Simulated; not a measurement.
# Stack of Ga2Se2 under silicene, upper layer turned by 180° in a perpendicular field

Wanted: the out-of-plane response of the stack of Ga2Se2 under silicene, upper layer turned by 180°. A positive field points along +c.

Program: an electronic-structure code. Level of theory: plane-wave DFT, PBE-D3(BJ), built-in PAW, in the first sound run; inputs show where later runs differ. Results are calculated unless marked as measured.

### 1. The starting structure

The cell holds 6 atoms: 2 Se, 2 Ga and 2 Si. Its edges and angles: a = 3.846 Å, b = 3.846 Å, c = 26.069 Å, α = 90.0°, β = 90.0°, γ = 120.0°. Regions: layer 1: Ga2Se2, 4 atoms (2 Se and 2 Ga); layer 2: silicene, 2 atoms (2 Si). Vacuum lies along c.

Structure file:

```cif
data_structure
_symmetry_space_group_name_H-M 'P 1'
_symmetry_Int_Tables_number 1
_cell_length_a 3.8460
_cell_length_b 3.8460
_cell_length_c 26.0691
_cell_angle_alpha 90.000
_cell_angle_beta 90.000
_cell_angle_gamma 120.000
_cell_volume 333.95
loop_
_atom_site_label
_atom_site_type_symbol
_atom_site_fract_x
_atom_site_fract_y
_atom_site_fract_z
_atom_site_occupancy
Se1 Se 0.33333 0.66667 0.34524 1
Ga2 Ga 0.00000 0.00000 0.38607 1
Ga3 Ga 0.00000 0.00000 0.47967 1
Se4 Se 0.33333 0.66667 0.52051 1
Si5 Si 0.66667 0.33333 0.63750 1
Si6 Si 0.00000 0.00000 0.65476 1
```

### 2. Relaxation

The starting cell is a guess, so the in-plane lattice and the atoms are relaxed first, with the slab cut off from its images along the normal. The program lengthens the vector along the normal by itself, so c and the volume that it reports differ from the typed ones.

input.yaml

```yaml
crystal:
  lattice:
    - [3.846, 0.0, 0.0]
    - [-1.923, 3.330733703, 0.0]
    - [0.0, 0.0, 26.0691049763]
  atoms:
    - { symbol: Se, position: [0.3333333333, 0.6666666667, 0.3452362484] }
    - { symbol: Ga, position: [0.0, 0.0, 0.386072038] }
    - { symbol: Ga, position: [0.0, 0.0, 0.4796694209] }
    - { symbol: Se, position: [0.3333333333, 0.6666666667, 0.5205052106] }
    - { symbol: Si, position: [0.6666666667, 0.3333333333, 0.6375019392] }
    - { symbol: Si, position: [0.0, 0.0, 0.6547637516] }
  periodic: [true, true, false]
kpoints:
  mp_grid: { grid: [12, 12, 1] }
hamiltonian:
  xc: pbe
  dispersion: d3bj
scf:
  occupations: { method: fermi_dirac, width: 0.05 }
  convergence: { dr2_threshold: 1.0e-09 }
relax:
  f_tol: 0.004
  max_steps: 90
  cell: {}
output:
  write_potential: true
  write_density: true
  volumetric_format: npy
```

Launch:

```bash
dft run input.yaml --threads 4 --pin off --max-ram 6144MiB --backend cpu --events-out ev --progress --plain --runs-dir out
```

Numbers of over 12 decimals in the logs are rounded to 6 here.

The program printed:

```text
Warning: crystal.periodic: the lattice vector that does not repeat stood 0.000° off the slab's normal, 26.069 Å along it as the deck builds it. The run solves the slab on a vector along the normal, 39.938 Å long, with every atom where it was (on the deck's vector they left 18.00 Å outside them, and the widest stretch free of ions among them is 3.05 Å). A fractional position that the run reports is one of the run's ce [...]
Warning: relax.cell: scf.convergence.dr2_threshold = 1e-9 eV is looser than the 1.83771418863e-10 eV advised for a relaxation that steers and ends on the stress (1e-10 eV for each atom of the cell: 6, times the square of relax.cell.stress_2d_tol = 0.05 N/m over 18.1 Å (the atoms' height at the walk's start and 5 Å past either face), 2.767e-2 GPa, over a crystal's default 0.05). What an SCF threshold leaves in a stress goes as its square root, and in the free energy as the threshold itself, and one threshold admits the most on a small cell: [figures from the program's tests cut] Set scf.convergence.dr2_threshold to 1.83771418863e-10 eV or tighter. [rest of the remark cut]
crystal.periodic: the lattice vector that does not repeat stood 0.000° off the slab's normal, 26.069 Å along it as the deck builds it. The run solves the slab on a vector along the normal, 39.938 Å long, with every atom where it was (on the deck's vector they left 18.00 Å outside them, and the widest stretch free of ions among them is 3.05 Å). A fractional position that the run reports is one of the run's cell, which [...]
Engine: dft, aarch64-unknown-linux-gnu
Pseudopotentials: kind: paw
Pseudopotential: Se, paw, valence charge 16, recommended cutoff 420 eV (normal), Se.paw
Pseudopotential: Ga, paw, valence charge 13, recommended cutoff 420 eV (normal), Ga.paw
Pseudopotential: Si, paw, valence charge 4, recommended cutoff 420 eV (normal), Si.paw
Functional definition: PBE
  parameter kappa = 0.804
  parameter beta = 0.066725
  exchange = pbe_x(kappa = kappa, mu = beta*pi^2/3)
  correlation = pbe_c(beta = beta)
Crystal: 6 atoms, lattice volume = 511.609 Å³
Basis set: ecut = 420 eV, 9937 PW (Γ), exchange–correlation on 54×54×540 points (8 copies of the dense FFT grid, shifted against one another)
Bands: 40, of which v1, the nominal top of the filled ones, is band 33 counted from 1 (32 counted from 0)
Symmetry: 6 space group operations
Space group: P3m1 (ITA 156), of the structure as read, at distance tolerance 8.0e-5 Å
k-points: 19 of 144 (time reversal used)
Non-local potential: Se, projectors of the file, l = 0: 2, l = 1: 2, l = 2: 3, l = 3: 1
Non-local potential: Ga, projectors of the file, l = 0: 2, l = 1: 2, l = 2: 3, l = 3: 1
Non-local potential: Si, projectors of the file, l = 0: 2, l = 1: 2, l = 2: 2
PAW form: soft (Blöchl's): semilocal exchange-correlation on the pseudo side does not see the compensation charge
PAW one-centre angular grid: Se, 590 points (default); XC on 64 Gauss nodes
PAW one-centre angular grid: Ga, 590 points (default); XC on 64 Gauss nodes
PAW one-centre angular grid: Si, 110 points (default); XC on 64 Gauss nodes
Initial density: superposition of atomic densities (neutral atoms: chi_scale 0, normalization atom), corrected by the library's trained network
Initial wavefunctions: pseudopotential atomic-orbital guess
Functional: x = pbe(κ = 0.804, μ = 0.219515), c = pbe(β = 0.066725)
SCF iter   1: F=—  HF=-19778.384852 eV  |F-HF|=—  |Δ(HF+E_count)|=         —  Δρ=1.28e-3  dr2=1.56e-2  ethr=1.77e-3  ⟨swp⟩=12.9  Hψ=4441  notcnv=0
preconditioner: auto → LDOS  [insulator: Δε(μ)=0.165 eV  Ē_g=12.758 eV  σ=0.050 eV  W_gap=0.68  n_scr=54 (ndim 8)  ℏωp=11.1 eV  f_vac=0.702  D(μ)=0.15/eV (n_scr^D=2)  ε∞_Penn≈1.8  β→1.0]
SCF iter   2: F=—  HF=-19778.389710 eV  |F-HF|=—  |Δ(HF+E_count)|=   4.86e-3  Δρ=1.23e-3  dr2=4.76e-2  ethr=2.36e-5  ⟨swp⟩=3.8  Hψ=1866  notcnv=0  defer=27
SCF iter   3: F=—  HF=-19778.387608 eV  |F-HF|=—  |Δ(HF+E_count)|=   2.10e-3  Δρ=7.56e-4  dr2=4.33e-2  ethr=2.36e-5  ⟨swp⟩=3.2  Hψ=1172  notcnv=0  defer=27
SCF iter   4: F=—  HF=-19778.383446 eV  |F-HF|=—  |Δ(HF+E_count)|=   4.16e-3  Δρ=3.41e-4  dr2=7.36e-3  ethr=2.36e-5  ⟨swp⟩=2.3  Hψ=939  notcnv=0  defer=27
SCF iter   5: F=—  HF=-19778.382541 eV  |F-HF|=—  |Δ(HF+E_count)|=   9.04e-4  Δρ=7.40e-5  dr2=2.57e-4  ethr=1.12e-5  ⟨swp⟩=1.9  Hψ=918  notcnv=0  defer=25
SCF iter   6: F=—  HF=-19778.382530 eV  |F-HF|=—  |Δ(HF+E_count)|=   1.14e-5  Δρ=2.90e-5  dr2=1.86e-5  ethr=3.89e-7  ⟨swp⟩=3.2  Hψ=1180  notcnv=0  defer=25
SCF iter   7: F=—  HF=-19778.382515 eV  |F-HF|=—  |Δ(HF+E_count)|=   1.44e-5  Δρ=1.39e-5  dr2=2.03e-6  ethr=2.82e-8  ⟨swp⟩=2.7  Hψ=1179  notcnv=0  defer=25
SCF iter   8: F=—  HF=-19778.382528 eV  |F-HF|=—  |Δ(HF+E_count)|=   1.27e-5  Δρ=4.29e-6  dr2=1.33e-7  ethr=3.08e-9  ⟨swp⟩=3.0  Hψ=1431  notcnv=0  defer=25
SCF iter   9: F=—  HF=-19778.382528 eV  |F-HF|=—  |Δ(HF+E_count)|=   1.63e-7  Δρ=1.54e-6  dr2=1.99e-8  ethr=2.01e-10  ⟨swp⟩=3.2  Hψ=1590  notcnv=0  defer=25
SCF iter  10: F=—  HF=-19778.382528 eV  |F-HF|=—  |Δ(HF+E_count)|=   4.08e-8  Δρ=6.50e-7  dr2=2.44e-9  ethr=3.02e-11  ⟨swp⟩=2.6  Hψ=1357  notcnv=0  defer=25
SCF iter  11: F=-19778.382528 eV  HF=-19778.382528 eV  |F-HF|=1.45e-9  |Δ(HF+E_count)|=   6.79e-9  Δρ=1.78e-7  dr2=2.41e-10  ethr=1.52e-12  ⟨swp⟩=10.8  Hψ=5646  notcnv=0
SCF 1 converged in 11 iterations: F = -19778.382528 eV  dr2 = 2.41e-10
  greatest PAW one-centre occupation: 1.000 electrons in one spin orbital (limit 2), on the Se atom at site 3 (counted from 0), in its partial waves of l = 2
relax step   1: F+E_penalty+E_count = -19778.38252834 eV  Δ(F+E_penalty+E_count) = +0.000e0 eV  max|allowed force component| = 5.976e-1 eV/Å  Δτ_max = 0.0000 Å  P = -0.157 N/m  Ω = 511.609 Å³  fix = [c, alpha, beta]  reactions: c -0.000 N/m  (11 SCF iters, accepted)
Crystal: 6 atoms, lattice volume = 500.174 Å³
Basis set: ecut = 420 eV, 9757 PW (Γ), exchange–correlation on 54×54×540 points (8 copies of the dense FFT grid, shifted against one another)
Initial density: handed on by an earlier stage of this run
Initial wavefunctions: those handed on with the density
iter 1 solved again at ethr=7.81e-5 eV; its pass at ethr=3.10e-3 eV (dr2=5.15e-2 eV) is discarded
SCF iter   1: F=—  HF=-19778.454821 eV  |F-HF|=—  |Δ(HF+E_count)|=         —  Δρ=2.68e-3  dr2=5.32e-2  ethr=7.81e-5  ⟨swp⟩=2.6  Hψ=5136  notcnv=0
preconditioner: auto → LDOS  [insulator: Δε(μ)=0.132 eV  Ē_g=12.676 eV  σ=0.050 eV  W_gap=0.58  n_scr=54 (ndim 8)  ℏωp=11.3 eV  f_vac=0.697  D(μ)=0.19/eV (n_scr^D=2)  ε∞_Penn≈1.8  β→1.0]
[...]
SCF iter  10: F=—  HF=-19778.443213 eV  |F-HF|=—  |Δ(HF+E_count)|=   1.00e-7  Δρ=1.72e-6  dr2=2.18e-8  ethr=1.19e-10  ⟨swp⟩=2.9  Hψ=1671  notcnv=0  defer=31
SCF iter  11: F=—  HF=-19778.443213 eV  |F-HF|=—  |Δ(HF+E_count)|=   4.31e-9  Δρ=5.75e-7  dr2=2.17e-9  ethr=3.30e-11  ⟨swp⟩=2.7  Hψ=1250  notcnv=0  defer=31
SCF iter  12: F=—  HF=-19778.443213 eV  |F-HF|=—  |Δ(HF+E_count)|=   7.28e-9  Δρ=3.21e-7  dr2=2.48e-9  ethr=1.52e-12  ⟨swp⟩=11.1  Hψ=5521  notcnv=0
SCF iter  13: F=-19778.443213 eV  HF=-19778.443213 eV  |F-HF|=4.98e-10  |Δ(HF+E_count)|=  4.29e-10  Δρ=1.31e-7  dr2=5.64e-10  ethr=1.52e-12  ⟨swp⟩=7.8  Hψ=4996  notcnv=0
SCF 3 converged in 13 iterations: F = -19778.443213 eV  dr2 = 5.64e-10
relax step   3: F+E_penalty+E_count = -19778.44321322 eV  Δ(F+E_penalty+E_count) = -1.736e-3 eV  max|allowed force component| = 1.058e-1 eV/Å  Δτ_max = 0.1808 Å  P = -0.174 N/m  Ω = 501.012 Å³  energy of the carried Pulay correction = +5.013e-4 eV  fix = [c, alpha, beta]  reactions: c -0.000 N/m  (13 SCF iters, accepted)
[...]
relax step   4: F+E_penalty+E_count = -19778.45305442 eV  Δ(F+E_penalty+E_count) = -9.841e-3 eV  max|allowed force component| = 7.347e-2 eV/Å  Δτ_max = 0.1299 Å  P = -0.070 N/m  Ω = 499.641 Å³  energy of the carried Pulay correction = +5.669e-4 eV  fix = [c, alpha, beta]  reactions: c -0.000 N/m  (11 SCF iters, accepted)
[...]
relax step   5: F+E_penalty+E_count = -19778.45437722 eV  Δ(F+E_penalty+E_count) = -1.323e-3 eV  max|allowed force component| = 2.858e-2 eV/Å  Δτ_max = 0.0439 Å  P = -0.054 N/m  Ω = 500.215 Å³  energy of the carried Pulay correction = +5.394e-4 eV  fix = [c, alpha, beta]  reactions: c -0.000 N/m  (10 SCF iters, accepted)
[...]
relax step   6: F+E_penalty+E_count = -19778.45444633 eV  Δ(F+E_penalty+E_count) = -6.911e-5 eV  max|allowed force component| = 9.858e-3 eV/Å  Δτ_max = 0.0044 Å  P = -0.040 N/m  Ω = 500.236 Å³  energy of the carried Pulay correction = +5.384e-4 eV  fix = [c, alpha, beta]  reactions: c -0.000 N/m  (8 SCF iters, accepted)
[...]
relax step   7: F+E_penalty+E_count = -19778.45447385 eV  Δ(F+E_penalty+E_count) = -2.752e-5 eV  max|allowed force component| = 4.120e-4 eV/Å  Δτ_max = 0.0014 Å  P = +0.000 N/m  Ω = 500.017 Å³  energy of the carried Pulay correction = +5.489e-4 eV  fix = [c, alpha, beta]  reactions: c +0.000 N/m  (7 SCF iters, accepted)
Initial wavefunctions: pseudopotential atomic-orbital guess (no wavefunctions were taken with the density)
iter 1 solved again at ethr=6.90e-7 eV; its pass at ethr=3.10e-3 eV (dr2=4.55e-4 eV) is discarded
SCF iter   1: F=—  HF=-19778.453942 eV  |F-HF|=—  |Δ(HF+E_count)|=         —  Δρ=1.03e-5  dr2=1.41e-7  ethr=6.90e-7  ⟨swp⟩=5.0  Hψ=6844  notcnv=0
eigensolver tolerance schedule: the retry pair's looser diagonalisation over-reported the residual by 3224.95 of it (diagonalisation noise at 2.55 of the residual, at the tolerance the schedule requests for it); recorded, not acted on — ethr = c·dr2/N_el stays at c = 1.0e-1
SCF iter   2: F=—  HF=-19778.453961 eV  |F-HF|=—  |Δ(HF+E_count)|=   1.88e-5  Δρ=1.09e-5  dr2=3.19e-7  ethr=2.14e-10  ⟨swp⟩=4.6  Hψ=2517  notcnv=0
SCF iter   3: F=—  HF=-19778.453960 eV  |F-HF|=—  |Δ(HF+E_count)|=   3.61e-7  Δρ=3.93e-6  dr2=1.19e-7  ethr=2.14e-10  ⟨swp⟩=2.4  Hψ=1405  notcnv=0
SCF iter   4: F=—  HF=-19778.453960 eV  |F-HF|=—  |Δ(HF+E_count)|=   4.07e-8  Δρ=2.04e-6  dr2=2.13e-7  ethr=1.80e-10  ⟨swp⟩=3.0  Hψ=1325  notcnv=0
SCF iter   5: F=—  HF=-19778.453960 eV  |F-HF|=—  |Δ(HF+E_count)|=   2.97e-8  Δρ=5.03e-7  dr2=5.19e-9  ethr=1.80e-10  ⟨swp⟩=2.5  Hψ=1093  notcnv=0
SCF iter   6: F=—  HF=-19778.453960 eV  |F-HF|=—  |Δ(HF+E_count)|=  5.89e-10  Δρ=2.31e-7  dr2=1.01e-9  ethr=7.87e-12  ⟨swp⟩=2.9  Hψ=1462  notcnv=0
SCF iter   7: F=-19778.453960 eV  HF=-19778.453960 eV  |F-HF|=2.29e-10  |Δ(HF+E_count)|=  1.06e-10  Δρ=9.59e-8  dr2=4.25e-11  ethr=1.52e-12  ⟨swp⟩=13.5  Hψ=5458  notcnv=0
SCF 8 converged in 7 iterations: F = -19778.453960 eV  dr2 = 4.25e-11
relax step   8: F+E_penalty+E_count = -19778.45396015 eV  Δ(F+E_penalty+E_count) = +5.137e-4 eV  max|allowed force component| = 3.743e-4 eV/Å  Δτ_max = 0.0000 Å  P = -0.002 N/m  Ω = 500.017 Å³  fix = [c, alpha, beta]  reactions: c -0.000 N/m  stress off target by 2.22e-3 N/m on what of the cell is left free  SCF on the basis re-selected at this cell (its energy is not comparable with the rows above)  (7 SCF iters)
basis re-selected at this cell: Δ(F+E_penalty+E_count) = +5.137e-4 eV, ΔP = -0.002 N/m vs the last step (what re-selecting the basis moved, of the pressure what is left beyond the Pulay correction that the steps carried, after the strain that the cell walked since its last selection, with what the two solves' SCF thresholds leave and, on support functions, any second-order correction that the steps lacked; it is no m [...]
SCF converged after 7 iterations
Free energy (F): -19778.453960 eV
Harris-Foulkes:  -19778.453960 eV  (|F-HF|=2.29e-10)
Internal energy: -19778.452574 eV  (E = F + TS)
E sigma→0 (E₀):  -19778.453267 eV
Entropy (-TS):   -0.001386 eV (-0.231 meV/atom)
Fermi energy:    -4.797680 eV
--- Per-component energies (eV) ---
  E_band       = -1725.041289
  E_kinetic    = 545.651068
  E_local      = -229255.866494  (includes V_loc(G=0)·N_el)
  E_nonlocal   = -289.443541
  E_hartree    = 114033.168965
  E_xc         = -455.069750
  E_vxc        = -403.015645  (∫ρ·V_xc dr)
  E_paw        = -8825.254510  (= ΣΔE_a)
  E_vpaw       = -388.703563  (= ΣTr[D̂ρ^β])
  E_aug_tail   = -0.001376  (compensation charges beyond the density's cutoff)
  E_ewald      = 104469.954033
  E_disp       = -1.590969  (pairwise vdW)
  E_smearing   = -0.001386  (= −TS)
  E_closure    = 0.000000  (closes the sum)
  Σ components = -19778.453960   (vs F -19778.453960, Δ=0.00e0)
--- Forces (eV/Å), atoms counted from 1 ---
  atom   1  Se    -0.00000000    -0.00000000    -0.00002192
  atom   2  Ga     0.00000000     0.00000000    -0.00006181
  atom   3  Ga     0.00000000     0.00000000     0.00037424
  atom   4  Se    -0.00000000    -0.00000000    -0.00021103
  atom   5  Si     0.00000000     0.00000000    -0.00002351
  atom   6  Si    -0.00000000    -0.00000000    -0.00005622
  max |Σ_I F_I| component: 2.53e-7 eV/Å
--- 2D stress c σ (N/m, compression-positive) ---
       -0.002224       0.000000      -0.000000
        0.000000      -0.002224      -0.000000
       -0.000000      -0.000000      -0.000000
  P = ½ c Tr σ = -0.0022 N/m
--- Band table (eV; the first three rows and the last of 19) ---
  k-point 0: bands = [... 29 lower, -6.3297, -5.6786, -5.6050, -5.6050, -3.8989, -2.9807, -2.1884, -1.4843, ... 3 higher]
  k-point 1: bands = [... 29 lower, -6.4331, -6.2242, -5.7549, -5.6210, -3.4508, -2.5561, -1.9387, -1.6621, ... 3 higher]
  k-point 2: bands = [... 29 lower, -6.8800, -6.6913, -6.0969, -5.6555, -2.9114, -2.6102, -2.2195, -1.5540, ... 3 higher]
  k-point 18: bands = [... 29 lower, -7.8799, -7.3873, -7.2095, -4.8681, -4.7273, -3.0336, -2.4585, -1.4245, ... 3 higher]
  the weakly bound empty levels are not read free of the cell's end (no_gap_told)
--- Relaxed structure (7 steps of the walk, 7 accepted, 1 SCFs on fresh bases) ---
  F+E_penalty+E_count = -19778.45396015 eV   max|allowed force component| = 3.743e-4 eV/Å   (the final SCF, on the basis selected at the relaxed cell)
  cell:  # Å, volume = 500.0171 Å³
    - [3.802181, -1.6216236313887433e-18, 0]
    - [-1.901091, 3.292785, 0]
    - [0, 0, 39.938210]
  atoms:
    - { symbol: Se, position: [0.333333, 0.666667, 0.221998] }
    - { symbol: Ga, position: [1.296069454207038e-17, -7.709882116350024e-18, 0.251208] }
    - { symbol: Ga, position: [1.3179304373922014e-17, -7.70988211635003e-18, 0.312492] }
    - { symbol: Se, position: [0.333333, 0.666667, 0.341832] }
    - { symbol: Si, position: [0.666667, 0.333333, 0.416176] }
    - { symbol: Si, position: [1.689422704566833e-17, -7.709882116350023e-18, 0.430004] }
```

Elapsed: 76 s, on 4 threads of Arm Neoverse V2, shared host; peak memory 0.99 GiB.

The steps of the relaxation:

| step | energy less that of the first step (eV) | largest force component (eV/Å) | volume (Å³) |
| --- | --- | --- | --- |
| 1 | 0.0000 | 0.5976 | 511.61 |
| 2 | -0.0589 | 0.2658 | 500.17 |
| 3 | -0.0607 | 0.1058 | 501.01 |
| 4 | -0.0705 | 0.0735 | 499.64 |
| 5 | -0.0718 | 0.0286 | 500.22 |
| 6 | -0.0719 | 0.0099 | 500.24 |
| 7 | -0.0719 | 0.0004 | 500.02 |
| 8* | -0.0714 | 0.0004 | 500.02 |

Relaxation steps marked * repeat the geometry before them on a plane-wave basis chosen anew for their cell, so energy and pressure can jump there.

Forces are held to the 6 operations that the run works with; a distortion that breaks them can't arise in this run.

| cell as run | before | after | change |
| --- | --- | --- | --- |
| a (Å) | 3.846 | 3.802 | -1.1 % |
| b (Å) | 3.846 | 3.802 | -1.1 % |

The atoms that moved most (Å, along periodic axes as changes of fractional coordinates times the final cell, across vacuum about the mean position):

| atom | dx | dy | dz | length |
| --- | --- | --- | --- | --- |
| Se1 | 0.000 | 0.000 | -0.134 | 0.134 |
| Si6 | 0.000 | 0.000 | 0.104 | 0.104 |
| Se4 | 0.000 | 0.000 | 0.083 | 0.083 |
| Ga2 | 0.000 | 0.000 | -0.032 | 0.032 |
| Ga3 | 0.000 | 0.000 | -0.024 | 0.024 |

Final coordinates:

```xyz
6
Lattice="3.8022 0.0000 0.0000 -1.9011 3.2928 0.0000 0.0000 0.0000 39.9382" Properties=species:S:1:pos:R:3
Se    0.0000    2.1952    8.8662
Ga    0.0000    0.0000   10.0328
Ga    0.0000    0.0000   12.4804
Se    0.0000    2.1952   13.6522
Si    1.9011    1.0976   16.6213
Si    0.0000    0.0000   17.1736
```

This step gave:

```
energy at zero smearing : -19778.4533 eV
```

The lattice constant a goes from 3.846 to 3.802 Å.

[end of part 1 of 3]

[Logs are printed without paths, hosts, clocks, repeated set-up lines and the standing remarks that a program may print on its own settings, such as how far it seeks lower states.]

[Hosts, paths, dates, database ids (printed as entryN), source tags and the programs' standing remarks are cut or masked in the printed files.]

[Maps of the electrostatic potential energy from the program leave out the sawtooth potential of an applied field or a dipole correction, so their vacuum need not be flat; planar profiles and work functions include it.]
